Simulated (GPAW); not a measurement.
# HfS2 (1T monolayer): G0W0 with GPAW, start to end, part 2 of 2

Wanted: ground state, empty states, screening and self-energy for HfS2 (1T monolayer).

GPAW 26.7.0; LDA and many-body steps on it, plane waves. Known limits of the many-body steps: not at the basis limit; no spin-orbit coupling.

So far. Step 3 (Ground state): The gap is indirect, with the least direct gap 0.87 eV higher. Step 4 (Empty states on the mesh, 9×9×1 mesh, 265 bands): On this mesh the gap is 1.023 eV.

## 5. Screening and self-energy, 9×9×1 mesh, 118 bands, screening to 48 eV

G0W0 replaces the xc potential by the self-energy, built once from these orbitals. Only a window of levels is corrected, while the sums run over the empty bands that the input names.

This step: G0W0 on LDA, plane waves, PAW.

run.py reads:

```python
import json
import numpy as np
from gpaw.mpi import world
from gpaw.response.g0w0 import G0W0

gw = G0W0('full.gpw',
    filename='gw',
    kpts=[0, 9],
    bands=(10, 14),
    ecut=48,
    nbands=118,
    truncation='2D',
    integrate_gamma='sphere',
    q0_correction=True,
    frequencies={'type': 'nonlinear', 'domega0': 0.15, 'omega2': 15.0},
    eta=0.1,
    nblocksmax=True)
gw.calculate()
res = {mode: {k: v for k, v in r.items() if k != 'sigma_eskwn'}
       for mode, r in gw.all_results.items()}

if world.rank == 0:
    with open('result.json', 'w') as f:
        json.dump(res, f, default=lambda x: x.tolist())
```

Run with:

```console
$ mpirun -n 4 gpaw python run.py
```

Numbers of over 12 decimals in the logs are rounded to 6 here.

The log of the run:

```text
Using integrator: PointIntegrator
NonLinearFrequencyDescriptor(from 0.000 to 108.481 eV, 182 points)
Nonperiodic BCs:  [False False  True]
Using integrator: PointIntegrator
NonLinearFrequencyDescriptor(from 0.000 to 108.481 eV, 182 points)
Nonperiodic BCs:  [False False  True]
Applying analytical 2D correction to W:
    Evaluating Gamma point contribution to W on a 17x17x1 grid
  ___  _ _ _
 |   || | | |
 | | || | | |
 |__ ||_____|
 |___|

BZ k-points: Symmetries present (total): 12

  [... matrices ...]
81 k-points: 9 x 9 x 1 Monkhorst-Pack grid
12 k-points in the irreducible part of the Brillouin zone
       k-points in crystal coordinates                weights
   0:     0.00000000    0.00000000    0.00000000          1/81
   1:     0.11111111    0.00000000    0.00000000          6/81
   2:     0.22222222   -0.11111111    0.00000000          6/81
   3:     0.22222222    0.00000000    0.00000000          6/81
   4:     0.33333333   -0.11111111    0.00000000         12/81
   5:     0.33333333    0.00000000    0.00000000          6/81
   6:     0.33333333    0.33333333    0.00000000          2/81
   7:     0.44444444   -0.22222222    0.00000000          6/81
   8:     0.44444444   -0.11111111    0.00000000         12/81
   9:     0.44444444    0.00000000    0.00000000          6/81
          ...
  11:     0.44444444    0.44444444    0.00000000          6/81

Distributing spins, k-points and bands (1 x 2 x 4) over 1 process
Number of blocks: 4

Quasi particle states:
k-points (IBZ indices): [0, 9]
Band range: (10, 14)
  [... matrices ...]
Computational parameters:
Plane wave cut-off: 48 eV
Number of bands: 118
Coulomb cutoff: 2D
Broadening: 0.1 eV

fxc modes: GW
Kernel: RPA
Using full-frequency real axis integration
Summing all q:

Calculating screened Coulomb potential
2D Coulomb truncation
NonLinearFrequencyDescriptor(from 0.000 to 108.481 eV, 182 points)
Removing empty qpoint cache files...

Calculating chi0 body with:
    Ground state adapter containing:
    Number of spins: 1
    Number of kpoints: 81
    Number of irreducible kpoints: 12
    Number of completely occupied states: 12
    Number of partially occupied states: 12
    Occupied states memory: 4.15283203125 M / cpu

    Linear response parametrization:
    q_c: [0.0, 0.0, 0.0]
    Number of frequency points: 182
    Planewave cutoff: 48.0
    Number of bands: 118
    Number of planewaves: 101
    Broadening (eta): 0.1
    comm.size: 4
    kncomm.size: 1
    blockcomm.size: 4

    Memory estimate of potentially large arrays:
        chi0_wGG: 7.082298 M / cpu
Integrating chi0 body.

Symmetries of q_c:
    Direct symmetries (Uq -> q): 12
    Indirect symmetries (TUq -> q): 0
In total 12 allowed symmetries.

  [... matrices ...]
12 groups of equivalent kpoints. 85.185185% reduction.

Integral kind: spectral function
Integrating chi0 head and wings.

Symmetries of q_c:
    Direct symmetries (Uq -> q): 12
    Indirect symmetries (TUq -> q): 0
In total 12 allowed symmetries.

  [... matrices ...]
12 groups of equivalent kpoints. 85.185185% reduction.

Integral kind: spectral function wings

Calculating chi0 body with:
    Ground state adapter containing:
    Number of spins: 1
    Number of kpoints: 81
    Number of irreducible kpoints: 12
    Number of completely occupied states: 12
    Number of partially occupied states: 12
[... the further q-points ...]

Results:
f:      Occupation numbers
eps:     KS-eigenvalues [eV]
vxc:     KS vxc [eV]
exx:     Exact exchange [eV]
sigma:   Self-energies [eV]
dsigma:  Self-energy derivatives
Z:       Renormalization factors
qp:      QP-energies [eV]

k-point 0 (0): (0.000, 0.000, 0.000)                GW
band       f     eps     vxc     exx   sigma  dsigma       Z      qp
                                                                   GW
  10   1.000  -1.554 -16.318 -18.215   1.690  -0.344   0.744  -1.707
  11   1.000  -1.554 -16.318 -18.215   1.690  -0.344   0.744  -1.707
  12   0.000   0.320 -16.456 -11.033  -3.470  -0.338   0.747   1.780
  13   0.000   0.320 -16.456 -11.032  -3.470  -0.338   0.747   1.780

k-point 1 (9): (0.444, 0.000, 0.000)                GW
band       f     eps     vxc     exx   sigma  dsigma       Z      qp
                                                                   GW
  10   1.000  -2.954 -15.016 -17.853   2.332  -0.401   0.714  -3.315
  11   1.000  -2.652 -15.847 -18.379   2.143  -0.367   0.732  -2.937
  12   0.000  -0.531 -15.025 -10.486  -2.863  -0.333   0.750   0.727
  13   0.000   2.496 -18.665 -11.915  -4.490  -0.367   0.732   4.149
```

The job ended after 2.4 min (4 MPI ranks of Arm Neoverse V1, shared host; peak memory 1.9 GiB).

Numbers from this step:

| Item | Value |
| --- | --- |
| G0W0 gap on the points computed | 2.434 eV |
| least direct G0W0 gap on the computed points | 3.487 eV |
| Z at the valence top | 0.7438 |
| Z at the conduction bottom | 0.7504 |
| starting gap on the mesh | 1.023 eV |
| k of the valence top | 0, 0, 0 |
| k of the conduction bottom | 0.4444, 0, 0 |

The gap on the mesh goes from 1.02 eV to 2.43 eV, a correction of +1.41 eV. The start differs from the 1.00 eV found before because the two sample other k points.

Limits: finite bands, cutoff and mesh; no spin-orbit coupling. v1 is the top filled band, c1 the lowest empty one. The levels before and after the correction (eV, zero at the valence-band top of each column):

```csv
,conduction bottom,valence top
Kohn-Sham,1.02,0.00
G0W0,2.43,0.00
```

```csv
,level,energy (eV)
Kohn-Sham,Γ v2-v1,0.000
Kohn-Sham,Γ c1-c2,1.873
Kohn-Sham,(0.444 0 0) v2,-1.400
Kohn-Sham,(0.444 0 0) v1,-1.098
Kohn-Sham,(0.444 0 0) c1,1.023
Kohn-Sham,(0.444 0 0) c2,4.049
G0W0,Γ v2-v1,0.000
G0W0,Γ c1-c2,3.487
G0W0,(0.444 0 0) v2,-1.607
G0W0,(0.444 0 0) v1,-1.229
G0W0,(0.444 0 0) c1,2.434
G0W0,(0.444 0 0) c2,5.857
```

## 6. Where the time went

Times are wall times on 4 MPI ranks of Arm Neoverse V1, shared host, good to a factor of about two.

```csv
step,time,share,memory (GiB)
relaxation,71 s,20 %,1.0
ground state,11 s,3 %,0.71
empty states on the mesh,2 min,35 %,4.5
screening and self-energy,2.4 min,42 %,1.9
```

## 7. What came out

```yaml
lda_gap: 1.00 eV, indirect
g0w0_gap_on_the_mesh: 2.43 eV
g0w0_gap_over_the_zone_rigid_shift: 2.41 eV
gw_settings: 9×9×1 mesh, 118 bands, screening to 48 eV, full frequency, Hilbert transform
known_limits: not at the basis limit; no spin-orbit coupling
```

What this shows: G0W0 moves the gap on the mesh from 1.02 eV to 2.43 eV (+1.41 eV), with Z of 0.74 and 0.75 at the edges. The mesh misses the band edges by 0.02 eV in all; a rigid shift gives 2.41 eV for the zone. Only 2 of the mesh's irreducible points were corrected, so a valley elsewhere could overtake. Bands and cutoff are finite, so the gap is not at the basis limit. The miss can reach some tenths of an eV and take either sign; the mesh is an error of its own. These stock PAW sets were not made for GW; the filled d or f shell of Hf lies in the frozen core, which bears on start and correction. In the G0W0 run levels were corrected at 2 k points alone, so a gap called «on the mesh» is the least over those, and an edge elsewhere would be missed. The many-body steps are scalar-relativistic: spin-orbit coupling is not in them.

[Paths, hosts, dates, memory and timing lines, banners, echoed tables and standing remarks are left out of the program output.]

[Logs are printed without paths, hosts, clocks, repeated set-up lines and the standing remarks that a program may print on its own settings, such as how far it seeks lower states.]

[Runs of the session that timed out or met a known fault of the program may be left out.]

[Hosts, paths, dates, database ids (printed as entryN), source tags and the programs' standing remarks are cut or masked in the printed files.]
